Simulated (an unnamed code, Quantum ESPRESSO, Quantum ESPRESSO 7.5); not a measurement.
# Conductance against width: vacuum gaps between two Al(100) faces

How fast does transmission decay with width? The series: vacuum gaps between two Al(100) faces.

Program: Quantum ESPRESSO 7.5. Level of theory: plane-wave DFT, PBE, GBRV ultrasoft pseudopotentials (cross-check by the unnamed code with PAW datasets). Results are calculated unless marked as measured.

### 1. Set-up

The cell holds 12 atoms: 12 Al. Cell: a = 2.857 Å, b = 2.857 Å, c = 27.220 Å, α = 90.0°, β = 90.0°, γ = 90.0°. It derives from Al. Regions: left lead, 6 atoms (6 Al); right lead, 6 atoms (6 Al). The structure is stacked along c, and the current runs across the ab planes.

### 2. Ground state, 5 Å

One periodic cell holds a stretch of lead, the junction and more lead; the atoms stay as built.

Contents of j0.scf.in:

```
&control
  prefix = 'j0.scf'
  outdir = './out'
  pseudo_dir = './pseudo'
  calculation = 'scf'
  tprnfor = .true.
/
&system
  ibrav = 0
  nat = 12
  ntyp = 1
  ecutwfc = 40
  ecutrho = 200
  occupations = 'smearing'
  smearing = 'mv'
  degauss = 0.01
/
&electrons
  conv_thr = 1e-07
  mixing_beta = 0.25
  electron_maxstep = 120
  mixing_mode = 'local-TF'
/
ATOMIC_SPECIES
  Al  26.9815  al_pbe_v1.uspp.F.UPF
CELL_PARAMETERS angstrom
  2.85671139599365 0.00000000000000 0.00000000000000
  0.00000000000000 2.85671139599365 0.00000000000000
  0.00000000000000 0.00000000000000 27.22000000000000
ATOMIC_POSITIONS crystal
  Al  0.000000000000 0.000000000000 0.000000000000
  Al  0.500000000000 0.500000000000 0.074210139603
  Al  0.000000000000 0.000000000000 0.148420279206
  Al  0.500000000000 0.500000000000 0.222630418810
  Al  0.000000000000 0.000000000000 0.296840558413
  Al  0.500000000000 0.500000000000 0.371050698016
  Al  0.000000000000 0.000000000000 0.554739162381
  Al  0.500000000000 0.500000000000 0.628949301984
  Al  0.000000000000 0.000000000000 0.703159441587
  Al  0.500000000000 0.500000000000 0.777369581190
  Al  0.000000000000 0.000000000000 0.851579720794
  Al  0.500000000000 0.500000000000 0.925789860397
K_POINTS automatic
  8 8 1 0 0 0
```

Launch:

```
> OMP_NUM_THREADS=1 mpirun -n 2 pw.x -nk 2 -in j0.scf.in > j0.scf.out
```

The program printed:

```text
Program PWSCF v.7.5 starts
[citation notice left out]

     Parallel version (MPI & OpenMP), running on       2 processor cores
     Number of MPI processes:                 2
     Threads/MPI process:                     1

     MPI processes distributed on     1 nodes
[...]
Current dimensions of program PWSCF are:
     Max number of different atomic species (ntypx) = 10
     Max number of k-points (npk) =  40000
     Max angular momentum in pseudopotentials (lmaxx) =  4
     Message from routine setup:
     using ibrav=0 with symmetry is DISCOURAGED, use correct ibrav instead

     K-points division:     npool     =       2
     Subspace diagonalization in iterative solution of the eigenvalue problem:
     a serial algorithm will be used

     G-vector sticks info
     --------------------
     sticks:   dense  smooth     PW     G-vecs:    dense   smooth      PW
     Sum         465     373    121                71527    51227    9269

     Using Slab Decomposition

     bravais-lattice index     =            0
     lattice parameter (alat)  =       5.3984  a.u.
     unit-cell volume          =    1499.0546 (a.u.)^3
     number of atoms/cell      =           12
     number of atomic types    =            1
     number of electrons       =        36.00
     number of Kohn-Sham states=           22
     kinetic-energy cutoff     =      40.0000  Ry
     charge density cutoff     =     200.0000  Ry
     scf convergence threshold =      1.0E-07
     mixing beta               =       0.2500
     number of iterations used =            8  local-TF  mixing
     Exchange-correlation= SLA  PW   PBE  PBE
                           (   1   4   3   4   0   0   0)

     celldm(1)=   5.398402  celldm(2)=   0.000000  celldm(3)=   0.000000
     celldm(4)=   0.000000  celldm(5)=   0.000000  celldm(6)=   0.000000

     crystal axes: (cart. coord. in units of alat)
               a(1) = (   1.000000   0.000000   0.000000 )
               a(2) = (   0.000000   1.000000   0.000000 )
               a(3) = (   0.000000   0.000000   9.528439 )

     reciprocal axes: (cart. coord. in units 2 pi/alat)
               b(1) = (  1.000000  0.000000  0.000000 )
               b(2) = (  0.000000  1.000000  0.000000 )
               b(3) = (  0.000000  0.000000  0.104949 )

     PseudoPot. # 1 for Al read from file:
     ./pseudo/al_pbe_v1.uspp.F.UPF
     Pseudo is Ultrasoft + core correction, Zval =  3.0
     Generated by new atomic code, or converted to UPF format
     Using radial grid of  893 points,  3 beta functions with:
                l(1) =   0
                l(2) =   1
                l(3) =   2
     Q(r) pseudized with  8 coefficients,  rinner =    0.900   0.900   0.900
                                                       0.900   0.900

     atomic species   valence    mass     pseudopotential
     Al                3.00    26.98150     Al( 1.00)

      8 Sym. Ops. (no inversion) found

   Cartesian axes

     site n.     atom                  positions (alat units)
         1        Al     tau(   1) = (   0.0000000   0.0000000   0.0000000  )
         2        Al     tau(   2) = (   0.5000000   0.5000000   0.7071068  )
         3        Al     tau(   3) = (   0.0000000   0.0000000   1.4142136  )
         4        Al     tau(   4) = (   0.5000000   0.5000000   2.1213203  )
         5        Al     tau(   5) = (   0.0000000   0.0000000   2.8284271  )
         6        Al     tau(   6) = (   0.5000000   0.5000000   3.5355339  )
         7        Al     tau(   7) = (   0.0000000   0.0000000   5.2857982  )
         8        Al     tau(   8) = (   0.5000000   0.5000000   5.9929050  )
         9        Al     tau(   9) = (   0.0000000   0.0000000   6.7000118  )
        10        Al     tau(  10) = (   0.5000000   0.5000000   7.4071186  )
        11        Al     tau(  11) = (   0.0000000   0.0000000   8.1142253  )
        12        Al     tau(  12) = (   0.5000000   0.5000000   8.8213321  )

     number of k points=    15  Marzari-Vanderbilt smearing, width (Ry)=  0.0100
                       cart. coord. in units 2pi/alat
        k(    1) = (   0.0000000   0.0000000   0.0000000), wk =   0.0312500
        k(    2) = (   0.0000000   0.1250000   0.0000000), wk =   0.1250000
        k(    3) = (   0.0000000   0.2500000   0.0000000), wk =   0.1250000
        k(    4) = (   0.0000000   0.3750000   0.0000000), wk =   0.1250000
        k(    5) = (   0.0000000  -0.5000000   0.0000000), wk =   0.0625000
        k(    6) = (   0.1250000   0.1250000   0.0000000), wk =   0.1250000
        k(    7) = (   0.1250000   0.2500000   0.0000000), wk =   0.2500000
        k(    8) = (   0.1250000   0.3750000   0.0000000), wk =   0.2500000
        k(    9) = (   0.1250000  -0.5000000   0.0000000), wk =   0.1250000
        k(   10) = (   0.2500000   0.2500000   0.0000000), wk =   0.1250000
[...]
k(   15) = (  -0.5000000  -0.5000000   0.0000000), wk =   0.0312500

     Dense  grid:    71527 G-vectors     FFT dimensions: (  25,  25, 240)

     Smooth grid:    51227 G-vectors     FFT dimensions: (  24,  24, 216)

     Estimated max dynamical RAM per process >     121.97 MB

     Estimated total dynamical RAM >     226.47 MB

     Initial potential from superposition of free atoms

     starting charge      35.9704, renormalised to      36.0000
     Starting wfcs are   48 randomized atomic wfcs

     total cpu time spent up to now is        3.3 secs

     per-process dynamical memory:    71.6 Mb

     Self-consistent Calculation

     iteration #  1     ecut=    40.00 Ry     beta= 0.25
     Davidson diagonalization with overlap
     ethr =  1.00E-02,  avg # of iterations =  2.6

     total cpu time spent up to now is        8.3 secs

     total energy              =     -80.45391970 Ry
     estimated scf accuracy    <       1.00937062 Ry

     iteration #  2     ecut=    40.00 Ry     beta= 0.25
[...]
total energy              =     -80.38876916 Ry
     estimated scf accuracy    <       0.70449432 Ry

     iteration #  3     ecut=    40.00 Ry     beta= 0.25
[...]
total energy              =     -80.41585860 Ry
     estimated scf accuracy    <       0.00593209 Ry

     iteration #  4     ecut=    40.00 Ry     beta= 0.25
[...]
c_bands:  1 eigenvalues not converged
[...]
total energy              =     -80.41969038 Ry
     estimated scf accuracy    <       0.02276359 Ry

     iteration #  5     ecut=    40.00 Ry     beta= 0.25
[...]
negative rho (up, down):  3.111E-04 0.000E+00

[...]
total energy              =     -80.41835085 Ry
     estimated scf accuracy    <       0.00969505 Ry

     iteration #  6     ecut=    40.00 Ry     beta= 0.25
[...]
negative rho (up, down):  6.185E-05 0.000E+00

[...]
total energy              =     -80.41940433 Ry
     estimated scf accuracy    <       0.01007407 Ry

     iteration #  7     ecut=    40.00 Ry     beta= 0.25
[...]
total energy              =     -80.41934771 Ry
     estimated scf accuracy    <       0.00321928 Ry

     iteration #  8     ecut=    40.00 Ry     beta= 0.25
[...]
total energy              =     -80.41939564 Ry
     estimated scf accuracy    <       0.00033102 Ry

     iteration #  9     ecut=    40.00 Ry     beta= 0.25
[...]
c_bands:  2 eigenvalues not converged
[...]
total energy              =     -80.41943602 Ry
     estimated scf accuracy    <       0.00010826 Ry

     iteration # 10     ecut=    40.00 Ry     beta= 0.25
[...]
c_bands:  1 eigenvalues not converged
[...]
total energy              =     -80.41943844 Ry
     estimated scf accuracy    <       0.00012954 Ry

     iteration # 11     ecut=    40.00 Ry     beta= 0.25
[...]
negative rho (up, down):  2.448E-07 0.000E+00

[...]
total energy              =     -80.41942733 Ry
     estimated scf accuracy    <       0.00015381 Ry

     iteration # 12     ecut=    40.00 Ry     beta= 0.25
[...]
negative rho (up, down):  4.109E-07 0.000E+00

[...]
total energy              =     -80.41943696 Ry
     estimated scf accuracy    <       0.00000806 Ry

     iteration # 13     ecut=    40.00 Ry     beta= 0.25
[...]
negative rho (up, down):  3.350E-07 0.000E+00

[...]
total energy              =     -80.41943677 Ry
     estimated scf accuracy    <       0.00006161 Ry

     iteration # 14     ecut=    40.00 Ry     beta= 0.25
[...]
negative rho (up, down):  3.058E-07 0.000E+00

[...]
total energy              =     -80.41943516 Ry
     estimated scf accuracy    <       0.00003962 Ry

     iteration # 15     ecut=    40.00 Ry     beta= 0.25
[...]
negative rho (up, down):  3.848E-07 0.000E+00

[...]
total energy              =     -80.41943422 Ry
     estimated scf accuracy    <       0.00001629 Ry

     iteration # 16     ecut=    40.00 Ry     beta= 0.25
[...]
negative rho (up, down):  3.788E-07 0.000E+00

[...]
total energy              =     -80.41943476 Ry
     estimated scf accuracy    <       0.00000254 Ry

     iteration # 17     ecut=    40.00 Ry     beta= 0.25
[...]
negative rho (up, down):  3.714E-07 0.000E+00

[...]
total energy              =     -80.41943478 Ry
     estimated scf accuracy    <       0.00000358 Ry

     iteration # 18     ecut=    40.00 Ry     beta= 0.25
[...]
negative rho (up, down):  3.352E-07 0.000E+00

[...]
total energy              =     -80.41943449 Ry
     estimated scf accuracy    <       0.00000260 Ry

     iteration # 19     ecut=    40.00 Ry     beta= 0.25
[...]
negative rho (up, down):  3.113E-07 0.000E+00

[...]
total energy              =     -80.41943470 Ry
     estimated scf accuracy    <       0.00000012 Ry

     iteration # 20     ecut=    40.00 Ry     beta= 0.25
[...]
negative rho (up, down):  3.123E-07 0.000E+00

[...]
End of self-consistent calculation

          k = 0.0000 0.0000 0.0000 (  6479 PWs)   bands (ev):

    -4.5080  -4.3111  -4.0111  -3.5935  -3.0993  -2.4445  -1.7040  -0.8405
     0.0662   1.1544   2.1981   3.6680   4.0073   6.1737   7.1705   9.1250
     9.6983  11.9681  12.1575  12.2269  12.2269  12.3149

          k = 0.0000 0.1250 0.0000 (  6451 PWs)   bands (ev):

    -4.2247  -4.0280  -3.7285  -3.3115  -2.8182  -2.1644  -1.4250  -0.5630
     0.3422   1.4283   2.4703   3.9381   4.2724   6.4331   7.4233   8.7431
     8.9298   9.0791   9.4976   9.5265  10.0119  10.0195

          k = 0.0000 0.2500 0.0000 (  6445 PWs)   bands (ev):

    -3.3775  -3.1818  -2.8836  -2.4686  -1.9778  -1.3272  -0.5913   0.2663
     1.1669   2.2461   3.2811   4.7189   5.0634   5.3878   5.5562   5.8426
     6.2367   6.7017   7.2733   7.3215   8.0303   8.2690

          k = 0.0000 0.3750 0.0000 (  6409 PWs)   bands (ev):

    -1.9753  -1.7810  -1.4852  -1.0736  -0.5871   0.0579   0.7872   1.6350
     2.4218   2.4998   2.6374   2.8968   3.3208   3.6189   3.7880   4.4041
     4.6475   5.1216   5.9388   6.0795   6.4062   6.8576

          k = 0.0000-0.5000 0.0000 (  6370 PWs)   bands (ev):

    -0.0336  -0.0336   0.1583   0.1583   0.4502   0.4502   0.8557   0.8557
     1.3344   1.3344   1.9818   1.9819   2.7110   2.7110   3.5437   3.5437
     4.4283   4.4283   5.4834   5.4834   6.5093   6.5093

          k = 0.1250 0.1250 0.0000 (  6441 PWs)   bands (ev):

    -3.9418  -3.7455  -3.4464  -3.0301  -2.5376  -1.8849  -1.1466  -0.2860
     0.6177   1.7017   2.7420   4.2076   4.5374   6.6940   7.6829   8.4347
     8.6168   8.8949   9.2785   9.5297   9.7342   9.9229

[...]
the Fermi energy is     6.6251 ev

!    total energy              =     -80.41943467 Ry
     estimated scf accuracy    <       0.00000006 Ry
     smearing contrib. (-TS)   =       0.00004182 Ry
     internal energy E=F+TS    =     -80.41947648 Ry

     The total energy is F=E-TS. E is the sum of the following terms:
     one-electron contribution =     -22.02118895 Ry
     hartree contribution      =      27.30545180 Ry
     xc contribution           =     -51.31248518 Ry
     ewald contribution        =     -34.39125415 Ry

     convergence has been achieved in  20 iterations

     negative rho (up, down):  3.123E-07 0.000E+00

     Forces acting on atoms (cartesian axes, Ry/au):

     atom    1 type  1   force =     0.00000000    0.00000000    0.00597138
     atom    2 type  1   force =     0.00000000    0.00000000    0.00002066
     atom    3 type  1   force =     0.00000000    0.00000000   -0.00456378
     atom    4 type  1   force =     0.00000000    0.00000000    0.00547724
     atom    5 type  1   force =     0.00000000    0.00000000   -0.00581546
     atom    6 type  1   force =     0.00000000    0.00000000    0.00396740
     atom    7 type  1   force =     0.00000000    0.00000000   -0.00397477
     atom    8 type  1   force =     0.00000000    0.00000000    0.00580085
     atom    9 type  1   force =     0.00000000    0.00000000   -0.00546477
     atom   10 type  1   force =     0.00000000    0.00000000    0.00458497
     atom   11 type  1   force =     0.00000000    0.00000000   -0.00002015
     atom   12 type  1   force =     0.00000000    0.00000000   -0.00598358

     Total force =     0.016498     Total SCF correction =     0.000422

[...]
=------------------------------------------------------------------------------=
   JOB DONE.
=------------------------------------------------------------------------------=
```

Run time: 86 s. Hardware: 2 MPI ranks of Arm Neoverse N1, shared host; peak memory 0.28 GiB; 2.9 min of CPU time.

This step gave:

- free energy: -1094.1621 eV
- Fermi energy: 6.625 eV

The run needed 20 iterations to bring the estimated error under 1e-07 Ry; the largest force on any atom, held or free, is 0.15 eV/Å.

(Part 1 of 5 ends here.)

[Logs are printed without paths, hosts, clocks, repeated set-up lines and the standing remarks that a program may print on its own settings, such as how far it seeks lower states.]

[Hosts, paths, dates, database ids (printed as entryN), source tags and the programs' standing remarks are cut or masked in the printed files.]

[Maps of the electrostatic potential energy from the unnamed code leave out the sawtooth potential of an applied field or a dipole correction, so their vacuum need not be flat; planar profiles and work functions include it.]
